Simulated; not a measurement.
# Gap series from Ag(100) / 4.0 Å vacuum / Ag(100)

The current across several gaps between the same faces, first Ag(100) / 4.0 Å vacuum / Ag(100).

Main program and level: unnamed code; plane-wave DFT, PBE, PAW files; density and current solved under bias between two reservoirs (Landauer), atoms on ideal sites; PAW set soft_1.

## (1) The starting structure

The cell holds 24 atoms: 24 Ag. Cell: a = 2.889 Å, b = 2.889 Å, c = 62.948 Å, α = 90.0°, β = 90.0°, γ = 90.0°. It derives from Ag. Regions: left lead, 12 atoms (12 Ag); right lead, 12 atoms (12 Ag). Vacuum lies along c.

## (2) The sweep at 4.0 Å

The density is solved on a 7×7 mesh with one point along the slab's normal, since vacuum closes the cell; the transmission takes a finer 14×14 mesh, because tunnelling weighs small parts of the zone. The current is taken at 300 K, and the energy step of 0.036 eV resolves that Fermi function; the density is filled with the wider smearing of 0.1 eV, which the coarser mesh needs. The outer part of each lead acts as a reservoir.

Contents of input.yaml:

```yaml
crystal:
  lattice:
    - [2.8893797293, 0.0, 0.0]
    - [0.0, 2.8893797293, 0.0]
    - [0.0, 0.0, 62.9482]
  atoms:
    - { symbol: Ag, position: [0.0, 0.0, 0.1112025443] }
    - { symbol: Ag, position: [0.5, 0.5, 0.1436593898] }
    - { symbol: Ag, position: [0.0, 0.0, 0.1761162353] }
    - { symbol: Ag, position: [0.5, 0.5, 0.2085730807] }
    - { symbol: Ag, position: [0.0, 0.0, 0.2410299262] }
    - { symbol: Ag, position: [0.5, 0.5, 0.2734867717] }
    - { symbol: Ag, position: [0.0, 0.0, 0.3059436171] }
    - { symbol: Ag, position: [0.5, 0.5, 0.3384004626] }
    - { symbol: Ag, position: [0.0, 0.0, 0.3708573081] }
    - { symbol: Ag, position: [0.5, 0.5, 0.4033141535] }
    - { symbol: Ag, position: [0.0, 0.0, 0.435770999] }
    - { symbol: Ag, position: [0.5, 0.5, 0.4682278445] }
    - { symbol: Ag, position: [0.5, 0.5, 0.5317721555] }
    - { symbol: Ag, position: [0.0, 0.0, 0.564229001] }
    - { symbol: Ag, position: [0.5, 0.5, 0.5966858465] }
    - { symbol: Ag, position: [0.0, 0.0, 0.6291426919] }
    - { symbol: Ag, position: [0.5, 0.5, 0.6615995374] }
    - { symbol: Ag, position: [0.0, 0.0, 0.6940563829] }
    - { symbol: Ag, position: [0.5, 0.5, 0.7265132283] }
    - { symbol: Ag, position: [0.0, 0.0, 0.7589700738] }
    - { symbol: Ag, position: [0.5, 0.5, 0.7914269193] }
    - { symbol: Ag, position: [0.0, 0.0, 0.8238837647] }
    - { symbol: Ag, position: [0.5, 0.5, 0.8563406102] }
    - { symbol: Ag, position: [0.0, 0.0, 0.8887974557] }
kpoints:
  mp_grid: { grid: [7, 7, 1] }
hamiltonian:
  xc: pbe
  pseudopotentials: { kind: paw, paw: { folder: soft_1 } }
scf:
  occupations: { method: fermi_dirac, width: 0.1 }
  max_iter: 80
output:
  current_voltage:
    leads: [[5, 7], [17, 19]]
    bias: [0.4, 0.8]
    kmesh: [14, 14]
    de: 0.036
    electrode_ends: [11, 12]
  write_potential: true
  write_density: true
  volumetric_format: npy
  elf: true
```

On the command line:

```bash
$ dft run input.yaml --threads 4 --pin off --max-ram 15360MiB --backend cpu --events-out ev --progress --plain --runs-dir out
```

Numbers of over 12 decimals in the logs are rounded to 6 here.

The log of the run:

```text
Engine: dft, x86_64-unknown-linux-gnu
Pseudopotentials: kind: paw
Pseudopotential: Ag, paw, valence charge 19, recommended cutoff 420 eV (normal), soft_1/Ag.paw
Functional definition: PBE
  parameter kappa = 0.804
  parameter beta = 0.066725
  exchange = pbe_x(kappa = kappa, mu = beta*pi^2/3)
  correlation = pbe_c(beta = beta)
Crystal: 24 atoms, lattice volume = 525.524 Å³
Basis set: ecut = 420 eV, 10199 PW (Γ)
Bands: 274, of which v1, the nominal top of the filled ones, is band 228 counted from 1 (227 counted from 0)
Symmetry: 16 space group operations
Space group: P4/mmm (ITA 123), of the structure as read, at distance tolerance 8.1e-5 Å
k-points: 10 of 49
Non-local potential: Ag, projectors of the file, l = 0: 3, l = 1: 2, l = 2: 2, l = 3: 1
PAW form: soft (Blöchl's): semilocal exchange-correlation on the pseudo side does not see the compensation charge
PAW one-centre angular grid: Ag, 590 points (default); XC on 64 Gauss nodes
Initial density: superposition of atomic densities (neutral atoms: chi_scale 0, normalization atom)
Initial wavefunctions: pseudopotential atomic-orbital guess
Functional: x = pbe(κ = 0.804, μ = 0.219515), c = pbe(β = 0.066725)
SCF iter   1: F=—  HF=-182178.898930 eV  |F-HF|=—  |Δ(HF+E_count)|=         —  Δρ=5.99e-2  dr2=2.08e1  ethr=3.10e-3  ⟨swp⟩=5.3  Hψ=8780  notcnv=0  defer=177
preconditioner: auto → LDOS  [metal: Δε(μ)=0.176 eV  Ē_g=9.905 eV  σ=0.100 eV  W_gap=0.37  n_scr=176 (ndim 8)  ℏωp=26.3 eV  f_vac=0.206  D(μ)=5.78/eV (n_scr^D=28)  β→1.0]
SCF iter   2: F=—  HF=-182183.803935 eV  |F-HF|=—  |Δ(HF+E_count)|=    4.91e0  Δρ=8.73e-2  dr2=3.29e1  ethr=3.10e-3  ⟨swp⟩=2.6  Hψ=5745  notcnv=0  defer=308
SCF iter   3: F=—  HF=-182173.605703 eV  |F-HF|=—  |Δ(HF+E_count)|=    1.02e1  Δρ=1.57e-2  dr2=9.25e-1  ethr=3.10e-3  ⟨swp⟩=2.9  Hψ=5039  notcnv=0  defer=302
SCF iter   4: F=—  HF=-182173.360471 eV  |F-HF|=—  |Δ(HF+E_count)|=   2.45e-1  Δρ=1.09e-3  dr2=7.74e-3  ethr=2.03e-4  ⟨swp⟩=2.3  Hψ=5074  notcnv=0  defer=302
SCF iter   5: F=—  HF=-182173.361141 eV  |F-HF|=—  |Δ(HF+E_count)|=   6.69e-4  Δρ=5.92e-4  dr2=1.80e-3  ethr=1.70e-6  ⟨swp⟩=3.0  Hψ=5324  notcnv=0  defer=302
SCF iter   6: F=—  HF=-182173.360848 eV  |F-HF|=—  |Δ(HF+E_count)|=   2.93e-4  Δρ=1.26e-4  dr2=1.07e-4  ethr=3.95e-7  ⟨swp⟩=2.4  Hψ=3972  notcnv=0  defer=302
SCF iter   7: F=—  HF=-182173.360808 eV  |F-HF|=—  |Δ(HF+E_count)|=   3.99e-5  Δρ=4.39e-5  dr2=2.13e-5  ethr=2.34e-8  ⟨swp⟩=2.1  Hψ=3896  notcnv=0  defer=302
SCF iter   8: F=—  HF=-182173.360774 eV  |F-HF|=—  |Δ(HF+E_count)|=   3.41e-5  Δρ=1.35e-5  dr2=1.09e-6  ethr=4.67e-9  ⟨swp⟩=2.0  Hψ=3809  notcnv=0  defer=302
SCF iter   9: F=—  HF=-182173.360774 eV  |F-HF|=—  |Δ(HF+E_count)|=   3.30e-7  Δρ=4.23e-6  dr2=1.27e-7  ethr=2.19e-11  ⟨swp⟩=13.4  Hψ=12994  notcnv=0
SCF iter  10: F=-182173.360774 eV  HF=-182173.360774 eV  |F-HF|=7.42e-9  |Δ(HF+E_count)|=   2.18e-9  Δρ=1.82e-6  dr2=1.57e-8  ethr=2.19e-11  ⟨swp⟩=3.5  Hψ=6006  notcnv=0
SCF 1 converged in 10 iterations: F = -182173.360774 eV  dr2 = 1.57e-8
  greatest PAW one-centre occupation: 1.001 electrons in one spin orbital (limit 2), on the Ag atom at site 21 (counted from 0), in its partial waves of l = 0
bias +0 V, iteration  1: dr2 6.00e-2 eV, mean Fermi level 12.5085 eV
bias +0 V, iteration  2: dr2 7.42e-3 eV, mean Fermi level 12.5039 eV
bias +0 V, iteration  3: dr2 2.20e-4 eV, mean Fermi level 12.5065 eV
bias +0 V, iteration  4: dr2 2.87e-5 eV, mean Fermi level 12.5072 eV
bias +0 V, iteration  5: dr2 1.90e-6 eV, mean Fermi level 12.5076 eV
bias +0 V, iteration  6: dr2 1.70e-7 eV, mean Fermi level 12.5078 eV
bias +0 V, iteration  7: dr2 3.03e-8 eV, mean Fermi level 12.5079 eV
bias +0.4 V, iteration  1: dr2 1.26e1 eV, mean Fermi level 12.5204 eV
bias +0.4 V, iteration  2: dr2 1.98e0 eV, mean Fermi level 12.5106 eV
bias +0.4 V, iteration  3: dr2 4.62e-4 eV, mean Fermi level 12.5097 eV
bias +0.4 V, iteration  4: dr2 1.77e-4 eV, mean Fermi level 12.5090 eV
bias +0.4 V, iteration  5: dr2 2.15e-5 eV, mean Fermi level 12.5093 eV
bias +0.4 V, iteration  6: dr2 1.91e-6 eV, mean Fermi level 12.5092 eV
bias +0.4 V, iteration  7: dr2 2.09e-7 eV, mean Fermi level 12.5092 eV
bias +0.4 V, iteration  8: dr2 1.47e-8 eV, mean Fermi level 12.5092 eV
bias +0.8 V, iteration  1: dr2 1.35e-3 eV, mean Fermi level 12.5100 eV
bias +0.8 V, iteration  2: dr2 1.65e-4 eV, mean Fermi level 12.5091 eV
bias +0.8 V, iteration  3: dr2 1.00e-5 eV, mean Fermi level 12.5088 eV
bias +0.8 V, iteration  4: dr2 1.20e-5 eV, mean Fermi level 12.5089 eV
bias +0.8 V, iteration  5: dr2 2.28e-7 eV, mean Fermi level 12.5087 eV
bias +0.8 V, iteration  6: dr2 3.11e-8 eV, mean Fermi level 12.5087 eV
transmission: 116 of 1152 steps passed
transmission: 236 of 1152 steps passed
[...]
transmission: 1152 of 1152 steps passed
WARN: The output density's exchange-correlation potential varies sharply where the density is thin. Do not read a vacuum level from v_tot or v_xc, or from such a field of the output density. On a cell that repeats whose density bears no net charge and no dipole along the vacuum's axis use v_es (v_loc + v_h of the components); under efield.dipole_correction with no amplitude use v_es + v_field, which holds any externa [...]
SCF converged after 10 iterations
Free energy (F): -182173.360774 eV
Harris-Foulkes:  -182173.360774 eV  (|F-HF|=7.42e-9)
Internal energy: -182173.186657 eV  (E = F + TS)
E sigma→0 (E₀):  -182173.273716 eV
Entropy (-TS):   -0.174118 eV (-7.255 meV/atom)
Fermi energy:    12.494117 eV
--- Per-component energies (eV) ---
  E_band       = -7817.699144
  E_kinetic    = 11227.904785
  E_local      = -791490.493714  (includes V_loc(G=0)·N_el)
  E_nonlocal   = 761.993193
  E_hartree    = 394260.385258
  E_xc         = -3816.923088
  E_vxc        = -4831.018491  (∫ρ·V_xc dr)
  E_paw        = -94931.631082  (= ΣΔE_a)
  E_vpaw       = -12006.822873  (= ΣTr[D̂ρ^β])
  E_aug_tail   = 0.008956  (compensation charges beyond the density's cutoff)
  E_ewald      = 301815.569035
  E_smearing   = -0.174118  (= −TS)
  E_closure    = 0.000000  (closes the sum)
  Σ components = -182173.360774   (vs F -182173.360774, Δ=0.00e0)
--- Band table (eV; the first three rows and the last of 10) ---
  k-point 0: bands = [... 224 lower, 9.6549, 9.6549, 9.7043, 9.7043, 9.7064, 9.7064, 9.7279, 9.9072, ... 42 higher]
  k-point 1: bands = [... 224 lower, 9.6658, 9.6659, 9.6739, 9.6777, 9.8096, 9.9593, 10.5457, 10.7427, ... 42 higher]
  k-point 2: bands = [... 224 lower, 9.6014, 9.6061, 10.0413, 10.1623, 10.8601, 11.0214, 11.7861, 12.0010, ... 42 higher]
  k-point 9: bands = [... 224 lower, 14.7414, 14.7458, 15.1550, 15.1719, 15.3228, 15.3980, 15.7447, 15.7801, ... 42 higher]
--- Current–voltage curve ---
  leads      : [5, 7] from 7.00 to 29.47 and [17, 19] from 33.47 to 55.95 Å, reservoirs outside 21.30 and 41.65
  electrodes : end at 29.47 and 33.47 Å
  density    : 288 bands, filled at a thermal energy of 1.000e-1 eV; current at 300 K
  bias (V)   current (A)   every other point   every other energy   edges, levels   drop (V)   electrons moved   misfit (meV)   iterations
        +0      0.0000e0            0.0000e0             0.0000e0        0.0000e0     +0.000            0.00e0           89.9   7
      +0.4     9.0773e-6           9.2739e-6            9.0740e-6      9.5508e-11     +0.291           7.14e-3           92.7   8
      +0.8     1.8143e-5           1.8542e-5            1.8140e-5      1.1545e-10     +0.578           1.43e-2          100.5   6
  At 0 V the conductance is 2.2853e-5 S, 2.7373e14 S/m².
```

The job ended after 3.9 min (4 threads of Intel Xeon Platinum 8488C (Sapphire Rapids), shared host; peak memory 4.6 GiB).

Numbers from this step:

```
free energy                               : -182173.3608 eV
energy at zero smearing                   : -182173.2737 eV
Fermi energy                              : 12.49 eV
conductance at 0 V                        : 2.74e14 S/m²
conductance at 0 V per cell               : 0.2949 G₀
current at 0.4 V                          : 9.08e-6 A
voltage drop at 0.4 V                     : 0.2914 V
current at 0.8 V                          : 1.81e-5 A
voltage drop at 0.8 V                     : 0.5776 V
cell area                                 : 8.349 Å²
I/V at the lowest positive bias, per cell : 0.2929 G₀
```

Cell area 8.349 Å². Current through one cell, I against bias:

| bias (V) | current through one cell, I (μA) |
| --- | --- |
| 0.000 | 0 |
| 0.400 | 9.08 |
| 0.800 | 18.1 |

Curves for up to five of the biases; the window between the two Fermi levels is ±V/2. Transmission per spin, zone mean against energy, zero at the mean Fermi level; read off at these points:

| energy (eV) | 0 V | 0.4 V | 0.8 V |
| --- | --- | --- | --- |
| -0.684 | - | - | 0.223 |
| -0.612 | - | - | 0.230 |
| -0.540 | - | - | 0.237 |
| -0.504 | - | - | 0.241 |
| -0.432 | - | 0.246 | 0.248 |
| -0.360 | - | 0.254 | 0.256 |
| -0.288 | 0.263 | 0.262 | 0.261 |
| -0.216 | 0.271 | 0.270 | 0.270 |
| -0.180 | 0.274 | 0.274 | 0.273 |
| -0.108 | 0.282 | 0.282 | 0.274 |
| -0.036 | 0.290 | 0.291 | 0.288 |
| 0.000 | 0.295 | 0.289 | 0.292 |
| 0.036 | 0.299 | 0.290 | 0.296 |
| 0.108 | 0.309 | 0.305 | 0.305 |
| 0.180 | 0.305 | 0.314 | 0.313 |
| 0.216 | 0.315 | 0.319 | 0.317 |
| 0.288 | 0.325 | 0.318 | 0.326 |
| 0.360 | - | 0.333 | 0.335 |
| 0.432 | - | 0.342 | 0.333 |
| 0.504 | - | - | 0.350 |
| 0.540 | - | - | 0.355 |
| 0.612 | - | - | 0.357 |
| 0.684 | - | - | 0.363 |

Table of open channels of the leads at 0 V, zone mean by energy, zero at the Fermi level:

| energy (eV) | channels left | channels right |
| --- | --- | --- |
| -0.288 | 0.923 | 0.923 |
| -0.252 | 0.923 | 0.923 |
| -0.216 | 0.923 | 0.923 |
| -0.180 | 0.923 | 0.923 |
| -0.144 | 0.883 | 0.883 |
| -0.108 | 0.883 | 0.883 |
| -0.072 | 0.883 | 0.883 |
| -0.036 | 0.923 | 0.923 |
| 0.000 | 0.923 | 0.923 |
| 0.036 | 0.923 | 0.923 |
| 0.072 | 0.923 | 0.923 |
| 0.108 | 0.923 | 0.923 |
| 0.144 | 0.923 | 0.923 |
| 0.180 | 0.883 | 0.883 |
| 0.216 | 0.923 | 0.923 |
| 0.252 | 0.923 | 0.923 |
| 0.288 | 0.923 | 0.923 |

Table of Hartree potential energy less that at 0 V, planar mean by z:

| z (Å) | 0.4 V (eV) | 0.8 V (eV) |
| --- | --- | --- |
| 0.0 | 1.8e-4 | 0.00604 |
| 2.5 | 0.0902 | 0.189 |
| 5.0 | 0.175 | 0.360 |
| 7.5 | 0.196 | 0.392 |
| 10.0 | 0.189 | 0.378 |
| 12.5 | 0.176 | 0.356 |
| 15.0 | 0.161 | 0.324 |
| 17.5 | 0.154 | 0.305 |
| 20.0 | 0.153 | 0.303 |
| 22.5 | 0.142 | 0.282 |
| 25.0 | 0.149 | 0.294 |
| 27.5 | 0.147 | 0.290 |
| 30.0 | 0.149 | 0.294 |
| 32.5 | -0.128 | -0.258 |
| 35.0 | -0.144 | -0.289 |
| 37.5 | -0.150 | -0.299 |
| 40.0 | -0.140 | -0.277 |
| 42.5 | -0.148 | -0.293 |
| 45.0 | -0.148 | -0.296 |
| 47.5 | -0.162 | -0.330 |
| 50.0 | -0.177 | -0.357 |
| 52.5 | -0.189 | -0.383 |
| 55.0 | -0.195 | -0.395 |
| 57.5 | -0.189 | -0.379 |
| 60.0 | -0.106 | -0.210 |
| 62.5 | -0.0160 | -0.0269 |

Electrostatic potential energy in the ca plane at fractional y = 0.000, with atoms of Ag within 0.2 Å of it. With pseudopotentials it is smooth inside the atoms' cores, unlike the true potential.

Ten even steps from '0' (-15 eV) to '9' (17 eV), each cell a mean:
```
89999710310799998203205899984023048999999999
89999841004899998610037999997200269999999999
99999986568999999865578999998755789999999999
99889998889998899988889988899888899999999999
99889988778998899887789988999877899999999999
89999863136899998742258999998522489999999999
89999820102799998400006899985000058999999999
79999712730699998216405899984056038999999999
```
Columns run along c (16.0 Å, from fractional 0.71 to 0.97 of the cell; values clipped at the 3rd and 97th percentile), rows up along a (2.9 Å). Atoms in or near the plane, at fractional coordinates: Ag at (0.76, 0.00), Ag at (0.82, 0.00), Ag at (0.89, 0.00).

Valence density in the ca plane at fractional y = 0.000, with atoms of Ag within 0.2 Å of it. It is the smooth field of the valence electrons, not physical close to the nuclei.

Ten steps, logarithmic in the rise over the least value, from '0' (0 e/Å³) to '9' (20 e/Å³), each cell a mean:
```
11001258985210011479863100013799731000000000
11111135663111111256642111112466520000000000
11111112331111111123321111111233210000000000
11111111111111111111111111111111100000000000
11111112221111111112211111111122100000000000
11111124542111111245431111111355310000000000
11001147875210011368852110113688631000000000
21001258996210011489973100014799741000000000
```
Columns run along c (16.0 Å, from fractional 0.71 to 0.97 of the cell), rows up along a (2.9 Å). Atoms in or near the plane, at fractional coordinates: Ag at (0.76, 0.00), Ag at (0.82, 0.00), Ag at (0.89, 0.00).

ELF in the ca plane at fractional y = 0.000, with atoms of Ag within 0.2 Å of it. It is the smooth field of the valence electrons, not physical close to the nuclei.

Ten even steps from '0' (0.00) to '9' (0.80), each cell a mean:
```
22222246875222222468753211123578642110000000
22222235553222222245542221122455432100000000
22222222322222222223322222222233221100000000
22222222222222222222222222222222211100000000
22222222222222222222222222222222221100000000
22222223442222222234432222222344321100000000
22222246764222222356652221123566532100000000
22222257985222222469863211123699642110000000
```
Columns run along c (16.0 Å, from fractional 0.71 to 0.97 of the cell), rows up along a (2.9 Å). Atoms in or near the plane, at fractional coordinates: Ag at (0.76, 0.00), Ag at (0.82, 0.00), Ag at (0.89, 0.00).

I/V at 0.4 V is 0.2929 G0 per cell.

By hand: at 0.8 V the transmission averages 0.293 per spin between −V/2 and V/2, so I ≈ G0 T V = 7.748×10⁻⁵ S × 0.293 × 0.8 V = 1.8e-5 A, against 1.8e-5 A from the program's sum.

(Continued in part 2 of 2.)

[Logs are printed without paths, hosts, clocks, repeated set-up lines and the standing remarks that a program may print on its own settings, such as how far it seeks lower states.]

[Hosts, paths, dates, database ids (printed as entryN), source tags and the programs' standing remarks are cut or masked in the printed files.]
